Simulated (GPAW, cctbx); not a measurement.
# How far are the atoms of Tl2PdO4 from free atoms?

Question: by how much does bonding change the X-ray structure factors of Tl2PdO4, how firmly does DFT give the change, and what does a routine refinement make of it?

The cell comes from substitution in a known structure type and wasn't matched to any measured phase. All numbers below are calculated.

### 1. Find the equilibrium geometry

The density hangs on the geometry, so cell and atoms are relaxed first, with the symmetry held. The cutoff is set higher than for the density because stress converges slowly with plane waves.

Settings: GPAW 26.7.0, PBE, 900 eV, 3×3×3 k-points, Fermi–Dirac width 0.05 eV, BFGS to 0.03 eV/Å.

```text
cell
1.0
     4.947000000    0.000000000    0.000000000
     0.000000000    4.947000000    0.000000000
    -2.473500000   -2.473500000    4.905000000
Tl Pd O
2 1 4
Direct
0.750000000 0.250000000 0.500000000
0.500000000 0.500000000 0.000000000
0.000000000 0.000000000 0.000000000
0.141100000 0.632900000 0.758600000
0.367100000 0.382500000 0.241400000
0.874300000 0.858900000 0.241400000
0.617500000 0.125700000 0.758600000
```

```console
$ OMP_NUM_THREADS=1 mpirun -n 4 gpaw python run.py > gpaw.log
```

```text
BFGS:    0      -30.358094        1.207792
BFGS:    1      -30.452777        0.937957
BFGS:    2      -30.661482        0.419387
BFGS:    3      -30.693935        0.359999
...
BFGS:   36      -31.936074        0.143573
BFGS:   37      -31.943741        0.060986
BFGS:   38      -31.944397        0.015821
cell  5.8949 5.8949 5.3436  123.48 123.48 90.00
volume 116.189 A^3, largest force 0.007 eV/A, largest stress 0.15 GPa
```

The cell moved far, while the k-mesh and basis were chosen for the start, so the final shape may be somewhat biased.

After 38 steps the volume has changed by -3.2 % and the energy by -1.586 eV; the largest stress left is 0.15 GPa. It took 5.1 min on 4 cores of AMD EPYC 9B45 (Zen 5) (shared host), peak memory 1.6 GiB.

Relaxed structure: I-4 (no. 82), a = 5.8949 Å, b = 5.8949 Å, c = 6.6870 Å, α = 90.00°, β = 90.00°, γ = 90.00°.

| atom | mult. | x | y | z |
| --- | --- | --- | --- | --- |
| Tl1 | 2 | 0 | 1/2 | 3/4 |
| Tl2 | 2 | 0 | 0 | 1/2 |
| Pd1 | 2 | 0 | 0 | 0 |
| O1 | 8 | 0.7710 | 0.3006 | 0.5617 |

### 2. Density and charge transfer

X-rays see the whole electron density, so the PAW density is rebuilt with its core regions. Subtracting spherical free atoms from the same code cancels the cores and leaves the deformation density Δρ, the part due to bonding.

Settings: PBE, 550 eV, 5×5×5 k-points, Fermi–Dirac width 0.05 eV; primitive cell of 7 atoms.

```console
$ OMP_NUM_THREADS=1 mpirun -n 4 gpaw python run.py > gpaw.log
```

```text
|iter:   1|       0s |  -46.997219 | +0.09 |       |
|iter:   2|       1s |  -36.790387 | -0.85 | -0.81 |
|iter:   3|       2s |  -32.771704 | -1.03 | -0.98 |
...
|iter:  10|       7s |  -31.161589c| -6.00 | -3.87 |
|iter:  11|       7s |  -31.161596c| -6.76 | -4.35c|
|iter:  12|       8s |  -31.161598c| -7.43c| -4.98c|
```

```text
grid (60, 60, 60)  electrons 240.000  moved by bonding 2.070 e
deformation density beyond 0.5 A of the nuclei: max 0.396, min -1.131 e/A^3
atom        x       y       z   Voronoi charge  moment
Tl1    0.5000  0.2500  0.7500      0.434       0.00
Tl2    0.0000  0.5000  0.5000      0.434       0.00
Pd3    0.0000  0.0000  0.0000      0.596       0.00
O 4    0.0716  0.8623  0.3327     -0.366       0.00
O 5    0.5296  0.6673  0.7389     -0.366       0.00
O 6    0.4704  0.2093  0.1377     -0.366       0.00
O 7    0.9284  0.2611  0.7907     -0.366       0.00
mean inner potential of superposed free atoms 17.064 V
total magnetic moment 0.000 muB
```

Deformation density in a plane through the shortest contact of the Pd atom at the origin, in 0.01 e/Å³ (clipped at ±99); x from -1.6 to 3.6 Å, y from 2.4 down to -2.4 Å:

```text
 -1   1   7  15   .   .  12   6   0  -3  -2   0   4   8  10   7
  0   1   7  26   .   .  18   7   0  -2  -2  -1   0   2   3   3
  0   1   5  11   .  -2   8   4   0  -1  -1  -1  -1  -2  -2  -3
  0   0   1   6   9   9   4   0   0   0   0   0   0  -3  -6  -7
  1   0  -2  -8 -29 -34 -10  -3   1   4   4   6   5   0  -7  -5
  5   1 -11  -2  -5   .   4 -13   6   8   .   .   9   5  -4  -7
  8   5 -26 -99   .   . -99 -33   9  -1   .   .   0   5  -2  -5
  5   4 -11  -6   3   .   7 -10   6   4   .   .   7   3  -1  -3
  2   1  -2  -8 -30 -37 -10  -2   1   5   9  11   7   0  -2  -2
 -1   0   0   1   3   2   1   0  -1   0   0  -1  -5  -4  -4  -3
 -1   0   2   6   9   7   4   0  -1  -3  -5  -9  -8  -6  -5  -4
 -2   0   2   7   9   6   3   0  -2  -3  -5  -7  -6  -6  -6  -4
 -2  -1   1   4   6   5   2   0  -2  -3  -4  -6  -8  -8  -5  -3
```

Atoms in or within 0.15 Å of the plane: Pd (0.0, 0.0), O (2.0, 0.0), O (-0.1, 2.0) Å. Dots mark points within about 0.45 Å of a nucleus; large values next to them are atomic features.

O gains most (-0.37 e) and Pd loses most (+0.60 e), in averages over each element's sites; O is the most electronegative element, but the order of the others doesn't follow electronegativity. Such charges fall far short of formal ones, since overlapping free atoms already put density on their neighbours. Along the shortest contact from the Pd atom at the map's origin, Pd–O at 2.03 Å, Δρ is -0.06 e/Å³ at the midpoint and highest, +0.12, 1.31 Å from Pd (points within 0.5 Å of a nucleus left out): density leaves the middle of this contact. At the midpoints of other shortest contacts it is 0.00 (Tl–O, 2.19 Å), -0.01 (O–O, 2.92 Å), +0.01 (Tl–Pd, 3.34 Å) and -0.02 (Tl–Tl, 3.39 Å) e/Å³. Point values carry grid noise of about 0.01 e/Å³. The run needed 12 iterations, 14 s.

### 3. Structure factors

The Fourier components of Δρ, added to those of the free atoms, give the static X-ray structure factors; the Mott–Bethe relation turns them into the Fourier components V of the potential that fast electrons feel.

```text
static structure factors of the conventional cell: F in electrons, V (Mott-Bethe) in volts
   h  k  l      d  |F| table  |F| free   |F| DFT   change   |V| free  |V| DFT  change %
   0  1  1  4.4220   168.158   168.143   168.004   -0.139     4.395    4.469      1.7
   1  1  0  4.1683    81.956    81.746    80.803   -0.943     2.613    2.936     12.4
   0  0  2  3.3435   117.787   117.358   117.974    0.616     4.486    4.350     -3.0
   0  2  0  2.9474   320.090   320.119   317.282   -2.837     6.724    7.210      7.2
   1  1  2  2.6081   353.567   353.327   352.539   -0.788     8.485    8.573      1.0
   1  2  1  2.4526   139.908   139.941   139.693   -0.248     2.639    2.662      0.9
   2  1  1  2.4526   160.370   160.277   161.023    0.746     3.528    3.438     -2.6
   0  2  2  2.2110    45.188    45.278    44.076   -1.202     0.623    0.737     18.2
   0  1  3  2.0849   137.002   136.981   137.323    0.342     2.311    2.295     -0.7
   2  2  0  2.0842   363.019   362.659   363.773    1.114     8.830    8.735     -1.1
   0  3  1  1.8853   136.836   136.773   136.945    0.172     2.267    2.256     -0.5
   1  3  0  1.8641    76.102    76.035    76.336    0.301     2.258    2.237     -0.9
   3  1  0  1.8641    65.119    65.102    65.280    0.179     1.679    1.666     -0.7
   2  2  2  1.7687    84.174    84.087    84.064   -0.023     2.691    2.692      0.0
```

The largest X-ray change is -2.84 e on 020, 0.9 % of |F|. For electrons V goes as (Z − F)/g², so a change of F counts against Z − F, which is small at low angle and wherever the atoms' terms cancel: |V| of 022 moves by +18.2 % (0.62 to 0.74 V) against -2.7 % in |F|. The tabulated Hartree–Fock atoms differ from the free DFT atoms by up to 0.43 e, so the choice of reference atom matters too.

### 4. How cheap can the run be?

Cutoff and k-mesh: one is changed at a time, to find what the result needs.

| run | ΔF 020 (e) | ΔF 022 (e) | ΔF 220 (e) | q(O) (e) | moved (e) | time |
| --- | --- | --- | --- | --- | --- | --- |
| 550 eV 5×5×5 | -2.837 | -1.202 | +1.114 | -0.366 | 2.070 | 14 s |
| 250 eV 5×5×5 | -1.902 | -0.369 | -0.022 | -0.313 | 2.954 | 6.2 s |
| 350 eV 5×5×5 | -2.626 | -1.007 | +0.838 | -0.356 | 2.251 | 9.3 s |
| 750 eV 5×5×5 | -2.849 | -1.210 | +1.123 | -0.366 | 2.080 | 21 s |
| 550 eV 2×2×2 | -2.855 | -1.198 | +1.093 | -0.367 | 2.057 | 7.6 s |
| 550 eV 3×3×3 | -2.838 | -1.199 | +1.115 | -0.367 | 2.081 | 8 s |

Within 0.06 e of the base on all three: 550 eV 2×2×2, 550 eV 3×3×3 and 750 eV 5×5×5. The largest error, 1.136 e, comes with 250 eV 5×5×5. The moved charge is off by up to 43 % among these runs. Times are from shared hosts.

### 5. What a spherical-atom refinement makes of it

Routine crystallography fits spherical atoms. To see the bias, intensities are simulated from tabulated atoms plus the DFT change ΔF, so that bonding alone can misfit (5266 reflections of the full sphere, merged to the counts below, to 0.45 Å, 1 % proportional noise plus counting noise, assumed isotropic U as listed, Δρ smeared by the mean U) and refined with cctbx over different ranges.

| range | data | R1 | GooF | U Tl1 (true 0.0033) | U Tl2 (true 0.0033) | U Pd1 (true 0.0042) | U O1 (true 0.0072) | largest shift (Å) | Δρ max, min (e/Å³) |
| --- | --- | --- | --- | --- | --- | --- | --- | --- | --- |
| all data | 1320 | 0.0043 | 0.92 | 0.0033 | 0.0033 | 0.0042 | 0.0071 | 0.0009 | 0.40, -0.66 |
| low resolution, d > 0.84 | 208 | 0.0036 | 1.05 | 0.0032 | 0.0033 | 0.0039 | 0.0074 | 0.0008 | 0.18, -0.23 |
| high order, d < 0.75 | 1034 | 0.0046 | 0.88 | 0.0033 | 0.0033 | 0.0042 | 0.0072 | 0.0012 | 0.31, -0.43 |
| occupancies free, d > 0.7 | 357 | 0.0036 | 0.99 | 0.0033 | 0.0033 | 0.0040 | 0.0078 | 0.0018 | 0.23, -0.26 |

With all data GooF is 0.92, so at this noise the bonding hardly shows; the top residual peak, near noise level, lies 2.70 Å from O and 2.70 Å from O. No U is off by more than 3 s.u. at low resolution. With Tl1 held at 1 and the scale free, the other occupancies refine to Tl2 0.999(0.002), Pd1 0.997(0.003) and O1 1.017(0.007), within three s.u. of full.

### 6. Answer

Bonding moves 2.07 e in the primitive cell of Tl2PdO4 and changes the structure factors of the conventional cell in the table above by at most 2.84 e (020, 0.9 %), and among reflections above 2 % of the strongest by up to 2.7 % (022). The shortest bond, Pd–O, has Δρ = -0.06 e/Å³ at its midpoint, a depletion. Within 0.06 e of the base on all three: 550 eV 2×2×2, 550 eV 3×3×3 and 750 eV 5×5×5. The largest error, 1.136 e, comes with 250 eV 5×5×5. The moved charge is off by up to 43 % among these runs. With all data GooF is 0.92, so at this noise the bonding hardly shows. Limits: static density, frozen cores, no spin–orbit coupling.

[Outputs are excerpts: Python notices, other lines and further rows are left out; steps that failed or that the build refused (PBEsol, TPSS) are not shown.]

[Logs are printed without paths, hosts, clocks, repeated set-up lines and the standing remarks that a program may print on its own settings, such as how far it seeks lower states.]
